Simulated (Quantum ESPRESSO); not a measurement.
**Grüneisen parameters and expansion of HfO2 (Fm-3m)**

Aim: how the vibrations of HfO2 shift with volume, and the expansion that follows.

Method: DFT PBE, scalar-relativistic, plane waves, GBRV ultrasoft pseudopotentials, in Quantum ESPRESSO 7.5.

### Step 1. Starting point

It takes space group Fm-3m (No. 225, cubic). Conventional cell: a = 5.115 Å, b = 5.115 Å, c = 5.115 Å, α = 90.00°, β = 90.00°, γ = 90.00°. Nearest to Hf lie 8 O at 2.21 Å. Nearest to O lie 4 Hf at 2.21 Å. Farther neighbours and most contacts between anions are not listed.

### Step 2. Probe on a coarse mesh

A cheap single point shows whether the cell is a metal or an insulator and how far it is from rest; that sets the k-mesh and the occupations of what follows.

Contents of probe.in:

```
&control
   calculation = 'scf'
   prefix = 'x'
   outdir = './tmp'
   pseudo_dir = './pseudo'
   tprnfor = .true.
   tstress = .true.
   verbosity = 'high'
/
&system
   ibrav = 0
   nat = 3
   ntyp = 2
   ecutwfc = 45.0
   ecutrho = 270.0
   occupations = 'smearing'
   smearing = 'gaussian'
   degauss = 0.01
/
&electrons
   conv_thr = 1.0d-07
   mixing_beta = 0.7
   electron_maxstep = 100
/
ATOMIC_SPECIES
 Hf    178.4900  Hf.upf
 O      15.9990  O.upf
CELL_PARAMETERS angstrom
     0.000000000    2.557500000    2.557500000
     2.557500000    0.000000000    2.557500000
     2.557500000    2.557500000    0.000000000
ATOMIC_POSITIONS crystal
 Hf     0.000000000   0.000000000   0.000000000
 O      0.250000000   0.250000000   0.250000000
 O      0.750000000   0.750000000   0.750000000
K_POINTS automatic
 6 6 6 0 0 0
```

The run is started by

```console
$ OMP_NUM_THREADS=1 mpirun -n 4 pw.x -nk 4 -in probe.in > probe.out
```

What it wrote:

```text
Program PWSCF v.7.5

     This program is part of the open-source Quantum ESPRESSO suite
     for quantum simulation of materials; please cite
         "P. Giannozzi et al., J. Phys.:Condens. Matter 21 395502 (2009);
         "P. Giannozzi et al., J. Phys.:Condens. Matter 29 465901 (2017);
         "P. Giannozzi et al., J. Chem. Phys. 152 154105 (2020);
     in publications or presentations arising from this work. More details at

     Message from routine setup:
     using ibrav=0 with symmetry is DISCOURAGED, use correct ibrav instead

     G-vector sticks info
     --------------------
     sticks:   dense  smooth     PW     G-vecs:    dense   smooth      PW
     Sum         859     583    187                16865     9257    1639

     Using Slab Decomposition

     bravais-lattice index     =            0
     lattice parameter (alat)  =       6.8349  a.u.
     unit-cell volume          =     225.7738 (a.u.)^3
     number of atoms/cell      =            3
     number of atomic types    =            2
     number of electrons       =        24.00
     number of Kohn-Sham states=           16
     kinetic-energy cutoff     =      45.0000  Ry
     charge density cutoff     =     270.0000  Ry
     scf convergence threshold =      1.0E-07
     mixing beta               =       0.7000
     number of iterations used =            8  plain     mixing
     Exchange-correlation= SLA  PW   PBE  PBE
                           (   1   4   3   4   0   0   0)

     celldm(1)=   6.834858  celldm(2)=   0.000000  celldm(3)=   0.000000
     celldm(4)=   0.000000  celldm(5)=   0.000000  celldm(6)=   0.000000

     crystal axes: (cart. coord. in units of alat)
               a(1) = (   0.000000   0.707107   0.707107 )
               a(2) = (   0.707107   0.000000   0.707107 )
               a(3) = (   0.707107   0.707107   0.000000 )

     reciprocal axes: (cart. coord. in units 2 pi/alat)
               b(1) = ( -0.707107  0.707107  0.707107 )
               b(2) = (  0.707107 -0.707107  0.707107 )
               b(3) = (  0.707107  0.707107 -0.707107 )

     PseudoPot. # 1 for Hf read from file:
     ./pseudo/Hf.upf
     Pseudo is Ultrasoft + core correction, Zval = 12.0
     Using radial grid of  921 points,  8 beta functions with:
                l(1) =   0
                l(2) =   0
                l(3) =   0
                l(4) =   1
                l(5) =   1
                l(6) =   2
                l(7) =   2
                l(8) =   3
     Q(r) pseudized with  6 coefficients,  rinner =    1.200   1.200   1.200
                                                       1.200   1.200   1.200
                                                       1.200

     PseudoPot. # 2 for O  read from file:
     ./pseudo/O.upf
     Pseudo is Ultrasoft + core correction, Zval =  6.0
     Using radial grid of  737 points,  5 beta functions with:
                l(1) =   0
                l(2) =   0
                l(3) =   1
                l(4) =   1
                l(5) =   2
     Q(r) pseudized with  8 coefficients,  rinner =    0.900   0.900   0.900
                                                       0.900   0.900

     atomic species   valence    mass     pseudopotential
     Hf               12.00   178.49000     Hf( 1.00)
     O                 6.00    15.99900     O ( 1.00)

     48 Sym. Ops., with inversion, found

                                    s                        frac. trans.

      isym =  1     identity

 cryst.   s( 1) = (     1          0          0      )
                  (     0          1          0      )
                  (     0          0          1      )

 cart.    s( 1) = (  1.0000000 -0.0000000  0.0000000 )
                  ( -0.0000000  1.0000000  0.0000000 )
                  ( -0.0000000  0.0000000  1.0000000 )

      isym =  2     180 deg rotation - cart. axis [0,0,1]

 cryst.   s( 2) = (     0          1         -1      )
                  (     1          0         -1      )
                  (     0          0         -1      )

 cart.    s( 2) = ( -1.0000000  0.0000000  0.0000000 )
                  (  0.0000000 -1.0000000  0.0000000 )
                  (  0.0000000 -0.0000000  1.0000000 )

      isym =  3     180 deg rotation - cart. axis [0,1,0]

 cryst.   s( 3) = (     0         -1          1      )
                  (     0         -1          0      )
                  (     1         -1          0      )

 cart.    s( 3) = ( -1.0000000 -0.0000000 -0.0000000 )
                  (  0.0000000  1.0000000 -0.0000000 )
                  (  0.0000000  0.0000000 -1.0000000 )

      isym =  4     180 deg rotation - cart. axis [1,0,0]

 cryst.   s( 4) = (    -1          0          0      )
                  (    -1          0          1      )
                  (    -1          1          0      )

 cart.    s( 4) = (  1.0000000  0.0000000 -0.0000000 )
                  ( -0.0000000 -1.0000000 -0.0000000 )
                  ( -0.0000000 -0.0000000 -1.0000000 )

      isym =  5     180 deg rotation - cart. axis [1,1,0]

 cryst.   s( 5) = (    -1          0          1      )
[...]
cart.    s( 5) = ( -0.0000000  1.0000000 -0.0000000 )
[...]
isym =  6     180 deg rotation - cart. axis [1,-1,0]

 cryst.   s( 6) = (     0         -1          0      )
[...]
cart.    s( 6) = (  0.0000000 -1.0000000 -0.0000000 )
[...]
isym =  7      90 deg rotation - cart. axis [0,0,-1]

 cryst.   s( 7) = (     0          1          0      )
[...]
cart.    s( 7) = (  0.0000000  1.0000000  0.0000000 )
[...]
isym =  8      90 deg rotation - cart. axis [0,0,1]

 cryst.   s( 8) = (     1          0         -1      )
[...]
cart.    s( 8) = ( -0.0000000 -1.0000000  0.0000000 )
[...]
isym =  9     180 deg rotation - cart. axis [1,0,1]

 cryst.   s( 9) = (    -1          1          0      )
[...]
cart.    s( 9) = (  0.0000000  0.0000000  1.0000000 )
[...]
isym = 10     180 deg rotation - cart. axis [-1,0,1]

 cryst.   s(10) = (     0          0         -1      )
[...]
cart.    s(10) = ( -0.0000000  0.0000000 -1.0000000 )
[...]
isym = 11      90 deg rotation - cart. axis [0,1,0]

 cryst.   s(11) = (     0          0          1      )
[...]
cart.    s(11) = ( -0.0000000 -0.0000000  1.0000000 )
[...]
isym = 12      90 deg rotation - cart. axis [0,-1,0]

[...]
1.0000   1.0000   1.0000   1.0000   0.0000   0.0000   0.0000   0.0000

          k =-0.3536-0.3536 0.3536 (  1158 PWs)   bands (ev):

   -49.1834 -18.0658 -17.7234 -17.7234  -5.3144  -4.3050   7.8554   7.8554
     9.0201   9.3554  10.2227  10.2227  16.5814  16.5814  18.8234  20.9924

     occupation numbers
     1.0000   1.0000   1.0000   1.0000   1.0000   1.0000   1.0000   1.0000
     1.0000   1.0000   1.0000   1.0000   0.0000   0.0000   0.0000   0.0000

          k = 0.2357 0.0000-0.0000 (  1162 PWs)   bands (ev):

[...]
occupation numbers
[...]
k = 0.3536 0.1179-0.1179 (  1151 PWs)   bands (ev):

[...]
occupation numbers
[...]
k =-0.2357-0.4714 0.4714 (  1153 PWs)   bands (ev):

[...]
occupation numbers
[...]
k =-0.1179-0.3536 0.3536 (  1144 PWs)   bands (ev):

[...]
occupation numbers
[...]
k = 0.0000-0.2357 0.2357 (  1147 PWs)   bands (ev):

[...]
occupation numbers
[...]
k = 0.4714 0.0000-0.0000 (  1150 PWs)   bands (ev):

[...]
occupation numbers
[...]
k =-0.1179-0.5893 0.5893 (  1149 PWs)   bands (ev):

[...]
occupation numbers
[...]
k =-0.0000-0.4714 0.4714 (  1141 PWs)   bands (ev):

[...]
occupation numbers
[...]
k =-0.7071 0.0000 0.0000 (  1162 PWs)   bands (ev):

[...]
occupation numbers
[...]
k =-0.2357-0.4714 0.7071 (  1151 PWs)   bands (ev):

[...]
occupation numbers
[...]
k =-0.1179-0.3536 0.5893 (  1152 PWs)   bands (ev):

   -49.1804 -17.9809 -17.8881 -17.7660  -4.8171  -4.5624   7.1926   7.2346
     8.9830   9.6839  10.8225  11.2679  16.6340  17.0583  18.8897  19.4662

     occupation numbers
     1.0000   1.0000   1.0000   1.0000   1.0000   1.0000   1.0000   1.0000
     1.0000   1.0000   1.0000   1.0000   0.0000   0.0000   0.0000   0.0000

          k =-0.7071 0.2357 0.0000 (  1154 PWs)   bands (ev):

   -49.1794 -18.0152 -17.8662 -17.7909  -4.7324  -4.5613   6.3080   7.7307
     9.0586  10.0148  10.6396  11.8758  16.4370  17.2900  18.6620  19.3315

     occupation numbers
     1.0000   1.0000   1.0000   1.0000   1.0000   1.0000   1.0000   1.0000
     1.0000   1.0000   1.0000   1.0000   0.0000   0.0000   0.0000   0.0000

     the Fermi energy is    14.2689 ev

!    total energy              =    -224.02982084 Ry
     estimated scf accuracy    <          1.7E-09 Ry
     smearing contrib. (-TS)   =      -0.00000000 Ry
     internal energy E=F+TS    =    -224.02982084 Ry

     The total energy is F=E-TS. E is the sum of the following terms:
     one-electron contribution =     -27.12910374 Ry
     hartree contribution      =      28.07364702 Ry
     xc contribution           =     -90.50763789 Ry
     ewald contribution        =    -134.46672623 Ry

     convergence has been achieved in   9 iterations

     negative rho (up, down):  1.173E-01 0.000E+00

     Forces acting on atoms (cartesian axes, Ry/au):

     atom    1 type  1   force =     0.00000000    0.00000000   -0.00000000
     atom    2 type  2   force =     0.00000000    0.00000000   -0.00000000
     atom    3 type  2   force =    -0.00000000   -0.00000000    0.00000000
     The non-local contrib.  to forces
     atom    1 type  1   force =    -0.00000000   -0.00000000    0.00000000
     atom    2 type  2   force =    -0.00000000    0.00000000    0.00000000
     atom    3 type  2   force =     0.00000000   -0.00000000   -0.00000000
     The ionic contribution  to forces
     atom    1 type  1   force =    -0.00000000   -0.00000000   -0.00000000
     atom    2 type  2   force =    -0.00000000   -0.00000000   -0.00000000
     atom    3 type  2   force =     0.00000000    0.00000000   -0.00000000
     The local contribution  to forces
     atom    1 type  1   force =    -0.00000000    0.00000000   -0.00000000
     atom    2 type  2   force =     0.00000000    0.00000000    0.00000000
     atom    3 type  2   force =     0.00000000    0.00000000    0.00000000
     The core correction contribution to forces
     atom    1 type  1   force =     0.00000000    0.00000000    0.00000000
     atom    2 type  2   force =     0.00000000    0.00000000    0.00000000
     atom    3 type  2   force =    -0.00000000   -0.00000000    0.00000000
     The Hubbard contrib.    to forces
     atom    1 type  1   force =     0.00000000    0.00000000    0.00000000
     atom    2 type  2   force =     0.00000000    0.00000000    0.00000000
     atom    3 type  2   force =     0.00000000    0.00000000    0.00000000
     The SCF correction term to forces
     atom    1 type  1   force =     0.00000000    0.00000000    0.00000000
     atom    2 type  2   force =    -0.00000000    0.00000000    0.00000000
     atom    3 type  2   force =     0.00000000   -0.00000000   -0.00000000

     Total force =     0.000000     Total SCF correction =     0.000000

     Computing stress (Cartesian axis) and pressure

     negative rho (up, down):  1.173E-01 0.000E+00
          total   stress  (Ry/bohr**3)                   (kbar)     P=      -46.57
  -0.00031658   0.00000000   0.00000000          -46.57        0.00        0.00
   0.00000000  -0.00031658   0.00000000            0.00      -46.57        0.00
   0.00000000   0.00000000  -0.00031658            0.00        0.00      -46.57

     kinetic stress (kbar)  28133.33     -0.00     -0.00
                               -0.00  28133.33     -0.00
                               -0.00     -0.00  28133.33

     local   stress (kbar)  10943.06      0.00      0.00
                                0.00  10943.06      0.00
                                0.00      0.00  10943.06

     nonloc. stress (kbar)  -7843.90     -0.00     -0.00
                               -0.00  -7843.90      0.00
                               -0.00      0.00  -7843.90

     hartree stress (kbar)   6097.22     -0.00      0.00
                               -0.00   6097.22      0.00
                                0.00      0.00   6097.22

     exc-cor stress (kbar)  33973.22     -0.00      0.00
                               -0.00  33973.22      0.00
                                0.00      0.00  33973.22

     corecor stress (kbar) -42145.14     -0.00     -0.00
                               -0.00 -42145.14     -0.00
                               -0.00     -0.00 -42145.14

     ewald   stress (kbar) -29204.36      0.00      0.00
                                0.00 -29204.36      0.00
                                0.00      0.00 -29204.36

     hubbard stress (kbar)      0.00      0.00      0.00
                                0.00      0.00      0.00
[...]
DFT-D   stress (kbar)      0.00      0.00      0.00
[...]
XDM     stress (kbar)      0.00      0.00      0.00
[...]
dft-nl  stress (kbar)      0.00      0.00      0.00
                                0.00      0.00      0.00
                                0.00      0.00      0.00

     TS-vdW  stress (kbar)      0.00      0.00      0.00
                                0.00      0.00      0.00
                                0.00      0.00      0.00

     MDB     stress (kbar)      0.00      0.00      0.00
                                0.00      0.00      0.00
                                0.00      0.00      0.00

     3D-RISM stress (kbar)      0.00      0.00      0.00
                                0.00      0.00      0.00
                                0.00      0.00      0.00

     Writing all to output data dir ./tmp/x.save/ :
     XML data file, charge density, pseudopotentials, collected wavefunctions

   JOB DONE.
```

Elapsed: 3.4 s, on 4 MPI ranks of Arm Neoverse V1, shared host.

A gap read on the k-mesh alone can miss the band edges.

This step gave:

| Quantity | Value |
| --- | --- |
| volume per atom | 11.15 Å³ |
| pressure | -4.657 GPa |
| gap on the k-mesh | 3.768 eV |

The start is under -4.7 GPa at this level and looks like an insulator or semiconductor on this mesh.

[end of part 1 of 8]

[Logs are printed without paths, hosts, clocks, repeated set-up lines and the standing remarks that a program may print on its own settings, such as how far it seeks lower states.]

[Hosts, paths, dates, database ids (printed as entryN), source tags and the programs' standing remarks are cut or masked in the printed files.]

[A step with changed settings may run another functional than the one named; its input shows which.]

[Of the runs on displaced cells, only some may be shown.]
